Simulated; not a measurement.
# Simulated STM of Au(110)-(1x3)-S, shortbridge site, part 2 of 3

Aim: Tersoff-Hamann images and vacuum spectra of Au(110)-(1x3)-S, shortbridge site.

Plane-wave DFT, LDA, built-in PAW (the session's first sound run).

So far, work function, upper face (eV): step 2 (relaxation) 5.80.

## (3) Band densities for the images

This step: plane-wave DFT, LDA, built-in PAW; Tersoff-Hamann images.

In the Tersoff-Hamann model the current follows the density of the states between the Fermi level and the bias, at the tip's place. That density is a faint tail, so the mesh is dense, empty bands are added and converged tightly, and narrow windows give the spectrum.

File input.yaml:

```yaml
crystal:
  lattice:
    - [12.24, 0.0, 0.0]
    - [0.0, 2.8849956672, 0.0]
    - [0.0, 0.0, 24.7598717329]
  atoms:
    - { symbol: Au, position: [0.0, 0.0, 0.3432974165] }
    - { symbol: Au, position: [0.33333333, 0.0, 0.3432974165] }
    - { symbol: Au, position: [0.66666667, 0.0, 0.3432974165] }
    - { symbol: Au, position: [0.16666667, 0.5, 0.40155692] }
    - { symbol: Au, position: [0.5, 0.5, 0.40155692] }
    - { symbol: Au, position: [0.83333333, 0.5, 0.40155692] }
    - { symbol: Au, position: [0.0, 0.0, 0.4601082357] }
    - { symbol: Au, position: [0.3340742688, 0.0, 0.4567188776] }
    - { symbol: Au, position: [0.6659257312, 0.0, 0.4567188776] }
    - { symbol: Au, position: [0.1642876509, 0.5, 0.5176655804] }
    - { symbol: Au, position: [0.5, 0.5, 0.5202722231] }
    - { symbol: Au, position: [0.8357123491, 0.5, 0.5176655804] }
    - { symbol: Au, position: [0.0, 0.0, 0.576540574] }
    - { symbol: Au, position: [0.3303695135, 0.0, 0.5674152632] }
    - { symbol: Au, position: [0.6696304865, 0.0, 0.5674152632] }
    - { symbol: S, position: [0.0, 0.5, 0.6509736818] }
kpoints:
  mp_grid: { grid: [6, 20, 1] }
hamiltonian:
  xc: lda
scf:
  occupations: { method: fermi_dirac, width: 0.05 }
  convergence: { dr2_threshold: 1.0e-09 }
  n_extra_bands: 31
efield:
  axis: 3
  dipole_correction: true
  ramp_position: 0.97
  ramp_width: 0.06
output:
  band_densities:
    - { e_range: [-0.2, 0] }
    - { e_range: [-0.7, 0] }
    - { e_range: [-1.5, 0] }
    - { e_range: [0, 0.2] }
    - { e_range: [0, 0.7] }
    - { e_range: [0, 1.5] }
    - { e_range: [-2.0, -1.8] }
    - { e_range: [-1.8, -1.6] }
    - { e_range: [-1.6, -1.4] }
    - { e_range: [-1.4, -1.2] }
    - { e_range: [-1.2, -1.0] }
    - { e_range: [-1.0, -0.8] }
    - { e_range: [-0.8, -0.6] }
    - { e_range: [-0.6, -0.4] }
    - { e_range: [-0.4, -0.2] }
    - { e_range: [0.2, 0.4] }
    - { e_range: [0.4, 0.6] }
    - { e_range: [0.6, 0.8] }
    - { e_range: [0.8, 1.0] }
    - { e_range: [1.0, 1.2] }
    - { e_range: [1.2, 1.4] }
    - { e_range: [1.4, 1.6] }
    - { e_range: [1.6, 1.8] }
    - { e_range: [1.8, 2.0] }
  band_residual_tolerance: 0.0001
  dos: { projected: true, e_range: [-5, 4] }
  write_potential: true
  write_density: true
  volumetric_format: npy
```

Command:

```console
dft run input.yaml --threads 4 --pin off --max-ram 12288MiB --backend cpu --events-out ev --progress --plain --runs-dir out
```

Numbers of over 12 decimals in the logs are rounded to 6 here.

Log:

```text
[...]
Crystal: 16 atoms, lattice volume = 874.329 Å³
Basis set: ecut = 420 eV, 17071 PW (Γ)
Bands: 177, of which v1, the nominal top of the filled ones, is band 146 counted from 1 (145 counted from 0)
Symmetry: 4 space group operations
[...]
k-points: 44 of 120
[...]
SCF iter   1: F=—  HF=-193837.117838 eV  |F-HF|=—  |Δ(HF+E_count)|=         —  Δρ=5.08e-3  dr2=4.91e-1  ethr=1.77e-3  p=-0.083 e·Å  D=-1.71e-2 V/Å  ΔV_dip=0.42 eV  dr2_dipole=2.92e-4  V_vac-E_F(+/−)=5.46/5.03 eV  ⟨swp⟩=8.1  Hψ=34931  notcnv=0  defer=530
[...]
SCF iter  11: F=-193837.056029 eV  HF=-193837.056029 eV  |F-HF|=2.04e-10  |Δ(HF+E_count)|=   1.60e-9  Δρ=1.12e-7  dr2=1.87e-10  ethr=1.00e-12  p=-0.086 e·Å  D=-1.78e-2 V/Å  ΔV_dip=0.44 eV  dr2_dipole=2.17e-12  V_vac-E_F(+/−)=5.83/5.39 eV  ⟨swp⟩=31.6  Hψ=39410  notcnv=0
SCF 1 converged in 11 iterations: F = -193837.056029 eV  dr2 = 1.87e-10
[...]
SCF converged after 11 iterations
Free energy (F): -193837.056029 eV
[...]
Internal energy: -193837.003855 eV  (E = F + TS)
E sigma→0 (E₀):  -193837.029942 eV
Entropy (-TS):   -0.052174 eV (-3.261 meV/atom)
Fermi energy:    2.162533 eV
Dipole field:    D = -0.017831 V/Å  (p = -0.086158 e·Å, saw-weighted, corrected)
Work function:   Φ+ = 5.8288 eV   Φ− = 5.3873 eV
[...]
--- Band table (eV; the first three rows and the last of 44) ---
  k-point 0: bands = [... 142 lower, 0.5062, 0.6814, 0.7853, 0.9247, 1.1636, 1.8201, 1.8209, 2.7074, ... 27 higher]
  k-point 1: bands = [... 142 lower, 0.5949, 0.6066, 0.9134, 1.0155, 1.2547, 1.9122, 1.9236, 2.7980, ... 27 higher]
  k-point 2: bands = [... 142 lower, 0.5206, 0.8815, 1.1399, 1.2492, 1.5069, 2.1421, 2.1961, 3.0149, ... 27 higher]
  k-point 43: bands = [... 142 lower, 2.3431, 2.6862, 2.8585, 3.2095, 3.2928, 3.4250, 3.9978, 4.8122, ... 27 higher]
--- Band densities, each state counted as filled ---
  window                                       electrons  max residual (eV)  cut levels
  e_range: [-0.2, 0]                            1.183333             2.9e-6           0
  e_range: [-0.7, 0]                            4.533333             2.9e-6           0
  e_range: [-1.5, 0]                            9.100000             2.9e-6           0
  e_range: [0, 0.2]                             1.500000             1.3e-5           0
  e_range: [0, 0.7]                             3.766667             3.5e-5           0
  e_range: [0, 1.5]                             8.633333             3.5e-5           0
  e_range: [-2, -1.8]                           6.633333             1.7e-6           0
  e_range: [-1.8, -1.6]                         6.583333             1.8e-6           0
  e_range: [-1.6, -1.4]                         2.633333             2.1e-6           0
  e_range: [-1.4, -1.2]                         0.800000             1.8e-6           0
  e_range: [-1.2, -1]                           1.183333             1.8e-6           0
  e_range: [-1, -0.8]                           1.116667             1.8e-6           0
  e_range: [-0.8, -0.6]                         1.400000             2.2e-6           0
  e_range: [-0.6, -0.4]                         1.166667             1.9e-6           0
  e_range: [-0.4, -0.2]                         1.333333             2.1e-6           0
  e_range: [0.2, 0.4]                           0.916667             2.3e-5           0
  e_range: [0.4, 0.6]                           0.883333             3.5e-5           0
  e_range: [0.6, 0.8]                           0.966667             3.4e-5           0
  e_range: [0.8, 1]                             1.316667             3.2e-5           0
  e_range: [1, 1.2]                             1.083333             2.9e-5           0
  e_range: [1.2, 1.4]                           1.100000             2.3e-5           0
  e_range: [1.4, 1.6]                           1.216667             2.2e-5           0
  e_range: [1.6, 1.8]                           1.016667             1.8e-5           0
  e_range: [1.8, 2]                             1.400000             1.5e-5           0
```

Wall time 7.2 min (4 threads of Arm Neoverse V1, shared host); peak memory 7.7 GiB.

In the SCF lines HF is the Harris–Foulkes energy and dr2 the Hartree energy of the density residual, in eV; the loop may stop once dr2 is under the threshold and the program's other checks hold. Hψ counts applications of the Hamiltonian.

Numbers from this step:

* energy at zero smearing: -193837.0299 eV
* work function, upper face: 5.829 eV
* work function, lower face: 5.387 eV
* dipole along the normal: -0.08616 e·Å
* decay constant at -0.2 V: 1.382 Å⁻¹
* decay constant at -0.7 V: 1.422 Å⁻¹
* decay constant at -1.5 V: 1.442 Å⁻¹
* decay constant at +0.2 V: 1.421 Å⁻¹
* decay constant at +0.7 V: 1.353 Å⁻¹
* decay constant at +1.5 V: 1.270 Å⁻¹
* step between the vacuum levels: 0.4415 eV

Tip height over the top atom over a1 and a2. Constant current at the density 6.587e-08 e/Å^3, sample bias +0.7 V.

Ten even steps from '_' (3.42 Å) to '@' (5.46 Å):
```
@@@@@@@@%%%%##**==--....______________....--==**##%%%%@@@@@@
@@@@@@@@%%%%##**==--....______________....--==**##%%%%@@@@@@
@@@@@@@@%%%%##**==--....______________....--==**##%%%%@@@@@@
@@@@@@@@%%%%##**==--....______________....--==**##%%%%@@@@@@
@@@@@@@@%%%%##**==--....______________....--==**##%%%%@@@@@@
@@@@@@@@%%%%##**==--....______________....--==**##%%%%@@@@@@
@@@@@@@@%%%%##**==--....______________....--==**##%%%%@@@@@@
@@@@@@@@%%%%##**==--....______________....--==**##%%%%@@@@@@
@@@@@@@@%%%%##**==--....______________....--==**##%%%%@@@@@@
@@@@@@@@%%%%##**==--....______________....--==**##%%%%@@@@@@
@@@@@@@@%%%%##**==--....______________....--==**##%%%%@@@@@@
@@@@@@@@%%%%##**==--....______________....--==**##%%%%@@@@@@
@@@@@@@@%%%%##**==--....______________....--==**##%%%%@@@@@@
@@@@@@@@%%%%##**==--....______________....--==**##%%%%@@@@@@
@@@@@@@@%%%%##**==--....______________....--==**##%%%%@@@@@@
@@@@@@@@%%%%##**==--....______________....--==**##%%%%@@@@@@
@@@@@@@@%%%%##**==--....______________....--==**##%%%%@@@@@@
@@@@@@@@%%%%##**==--....______________....--==**##%%%%@@@@@@
@@@@@@@@%%%%##**==--....______________....--==**##%%%%@@@@@@
@@@@@@@@%%%%##**==--....______________....--==**##%%%%@@@@@@
```
Columns: a1 from 0 to 0.967; rows upwards: a2 from 0 to 0.95.

Tip height over the top atom over a1 and a2. Constant current at the density 3.536e-05 e/Å^3, sample bias +1.5 V.

Ten even steps from '0' (1.91 Å) to '9' (3.55 Å):
```
999875321111000000011112357899
999875321111000000011112357899
999875321111000000011112357899
999875321111000000011112357899
999875321111000000011112357899
999875321111000000011112357899
999875321111000000011112357899
999875321111000000011112357899
999875321111000000011112357899
999875321111000000011112357899
999875321111000000011112357899
999875321111000000011112357899
999875321111000000011112357899
999875321111000000011112357899
999875321111000000011112357899
999875321111000000011112357899
999875321111000000011112357899
999875321111000000011112357899
999875321111000000011112357899
999875321111000000011112357899
```
Columns: a1 from 0 to 0.967; rows upwards: a2 from 0 to 0.95.

Tip height over the top atom over a1 and a2. Constant current at the density 2.210e-07 e/Å^3, sample bias +1.5 V.

Ten even steps from '_' (4.21 Å) to '@' (5.44 Å):
```
@@@@@@%%##**++==::....__________________....::==++**##%%@@@@
@@@@@@%%##**++==::....__________________....::==++**##%%@@@@
@@@@@@%%##**++==::....__________________....::==++**##%%@@@@
@@@@@@%%##**++==::....__________________....::==++**##%%@@@@
@@@@@@%%##**++==::....__________________....::==++**##%%@@@@
@@@@@@%%##**++==::....__________________....::==++**##%%@@@@
@@@@@@%%##**++==::....__________________....::==++**##%%@@@@
@@@@@@%%##**++==::....__________________....::==++**##%%@@@@
@@@@@@%%##**++==::....__________________....::==++**##%%@@@@
@@@@@@%%##**++==::....__________________....::==++**##%%@@@@
@@@@@@%%##**++==::....__________________....::==++**##%%@@@@
@@@@@@%%##**++==::....__________________....::==++**##%%@@@@
@@@@@@%%##**++==::....__________________....::==++**##%%@@@@
@@@@@@%%##**++==::....__________________....::==++**##%%@@@@
@@@@@@%%##**++==::....__________________....::==++**##%%@@@@
@@@@@@%%##**++==::....__________________....::==++**##%%@@@@
@@@@@@%%##**++==::....__________________....::==++**##%%@@@@
@@@@@@%%##**++==::....__________________....::==++**##%%@@@@
@@@@@@%%##**++==::....__________________....::==++**##%%@@@@
@@@@@@%%##**++==::....__________________....::==++**##%%@@@@
```
Columns: a1 from 0 to 0.967; rows upwards: a2 from 0 to 0.95.

Tip height over the top atom over a1 and a2. Constant current at the density 1.517e-08 e/Å^3, sample bias -0.2 V.

Ten even steps from '_' (3.46 Å) to '@' (5.44 Å):
```
@@@@@@@@%%%%##**==--....______________....--==**##%%%%@@@@@@
@@@@@@@@%%%%##**==--....______________....--==**##%%%%@@@@@@
@@@@@@@@%%%%##**==--::..______________..::--==**##%%%%@@@@@@
@@@@@@@@%%%%##**==--::..______________..::--==**##%%%%@@@@@@
@@@@@@@@%%%%##**==--::..______________..::--==**##%%%%@@@@@@
@@@@@@@@%%%%##**++--::..______________..::--++**##%%%%@@@@@@
@@@@@@@@%%%%##**++--::..______________..::--++**##%%%%@@@@@@
@@@@@@@@%%%%##**++--::..______________..::--++**##%%%%@@@@@@
@@@@@@@@%%%%##**++--::..______________..::--++**##%%%%@@@@@@
@@@@@@@@%%%%##**++--::..______________..::--++**##%%%%@@@@@@
@@@@@@@@%%%%##**++--::..______________..::--++**##%%%%@@@@@@
@@@@@@@@%%%%##**++--::..______________..::--++**##%%%%@@@@@@
@@@@@@@@%%%%##**++--::..______________..::--++**##%%%%@@@@@@
@@@@@@@@%%%%##**++--::..______________..::--++**##%%%%@@@@@@
@@@@@@@@%%%%##**==--::..______________..::--==**##%%%%@@@@@@
@@@@@@@@%%%%##**==--::..______________..::--==**##%%%%@@@@@@
@@@@@@@@%%%%##**==--::..______________..::--==**##%%%%@@@@@@
@@@@@@@@%%%%##**==--....______________....--==**##%%%%@@@@@@
@@@@@@@@%%%%##**==--....______________....--==**##%%%%@@@@@@
@@@@@@@@%%%%##**==--....______________....--==**##%%%%@@@@@@
```
Columns: a1 from 0 to 0.967; rows upwards: a2 from 0 to 0.95.

Density over a1 and a2. Constant height 5 Å over the top atom, sample bias -0.2 V.

Ten even steps from '_' (0.02 × 1e-8 e/Å³) to '@' (5.19 × 1e-8 e/Å³):
```
@@@@%%**==--::..______________________________..::--==**%%@@
@@@@%%**==--::..______________________________..::--==**%%@@
@@@@%%**==--::..______________________________..::--==**%%@@
@@@@%%**++--::..______________________________..::--++**%%@@
@@@@%%**++--::..______________________________..::--++**%%@@
@@@@%%**++--::..______________________________..::--++**%%@@
@@@@%%**++--::..______________________________..::--++**%%@@
@@@@%%##++--::..______________________________..::--++##%%@@
@@@@%%##++--::..______________________________..::--++##%%@@
@@@@%%##++--::..______________________________..::--++##%%@@
@@@@%%##++--::..______________________________..::--++##%%@@
@@@@%%##++--::..______________________________..::--++##%%@@
@@@@%%**++--::..______________________________..::--++**%%@@
@@@@%%**++--::..______________________________..::--++**%%@@
@@@@%%**++--::..______________________________..::--++**%%@@
@@@@%%**++--::..______________________________..::--++**%%@@
@@@@%%**==--::..______________________________..::--==**%%@@
@@@@%%**==--::..______________________________..::--==**%%@@
@@@@%%**==--::..______________________________..::--==**%%@@
@@@@%%**==--::..______________________________..::--==**%%@@
```
Columns: a1 from 0 to 0.967; rows upwards: a2 from 0 to 0.95.

Table of local density of states 4 A over the top atom by energy, zero at the Fermi level; values in e/(Å³ eV):

```tsv
energy (eV)	mean over the cell	over S (atom 16)	over Au (atom 13)
-1.90	4.1e-7	1.9e-6	1.7e-6
-1.70	5.8e-7	2.7e-6	2.4e-6
-1.50	3.2e-7	1.3e-6	1.2e-6
-1.30	1.9e-7	2.3e-7	2.2e-7
-1.10	3.5e-7	9.9e-7	5.3e-7
-0.90	4.7e-7	1.3e-6	7.1e-7
-0.70	9.3e-7	2.7e-6	2.5e-6
-0.50	1.2e-6	4.3e-6	3.8e-6
-0.30	1.5e-6	5.5e-6	5.4e-6
-0.10	1.2e-6	4.4e-6	4.2e-6
0.10	1.3e-6	5.6e-6	4.6e-6
0.30	9.4e-7	3.5e-6	3.3e-6
0.50	2.2e-6	9.2e-6	9.2e-6
0.70	1.4e-6	5.7e-6	4.9e-6
0.90	2.9e-6	9.9e-6	1.0e-5
1.10	1.7e-6	6.0e-6	5.2e-6
1.30	1.0e-6	3.3e-6	2.5e-6
1.50	3.4e-6	1.1e-5	1.1e-5
1.70	1.9e-6	6.4e-6	5.1e-6
1.90	2.6e-6	8.2e-6	7.5e-6
```

States from 0 to 0.7 eV. The planar mean of the window's density by height over the top atom:

```tsv
height over the top atom (Å)	planar mean of the window's density (e/Å³)
1.50	7.6e-4
1.75	4.1e-4
2.00	2.1e-4
2.25	1.1e-4
2.50	5.7e-5
2.75	2.9e-5
3.00	1.5e-5
3.25	7.5e-6
3.50	3.8e-6
3.75	1.9e-6
4.00	9.8e-7
4.25	5.0e-7
4.50	2.5e-7
4.75	1.3e-7
5.00	6.6e-8
5.25	3.4e-8
5.50	1.7e-8
5.75	8.9e-9
6.00	4.6e-9
6.25	2.4e-9
6.50	1.2e-9
6.75	6.5e-10
7.00	3.5e-10
```

Projected DOS per atom over height of the atomic layer and energy from the Fermi level. Layers: Au3 Au3 Au3 Au3 Au3 S from below.

Ten even steps from '_' (0.09 states/eV) to '@' (3.35 states/eV), each cell a mean:
```
____________
____________
____________
____________
__________..
____________
__________..
__________..
__________..
__________::
__________**
__________--
__________..
--::--::--..
@@##++****..
@@**--****__
%%++++**++..
@@==++==**..
++------==..
%%********__
++****++++..
==##==**##..
```
Columns: height of the atomic layer (Å) from 8.5 to 16.1 (not evenly spaced); rows upwards: energy from the Fermi level (eV) from -4.97 to 3.92.

(Part 2 of 3 ends here.)

[Logs are printed without paths, hosts, clocks, repeated set-up lines and the standing remarks that a program may print on its own settings, such as how far it seeks lower states.]

[Hosts, paths, dates, database ids (printed as entryN), source tags and the programs' standing remarks are cut or masked in the printed files.]
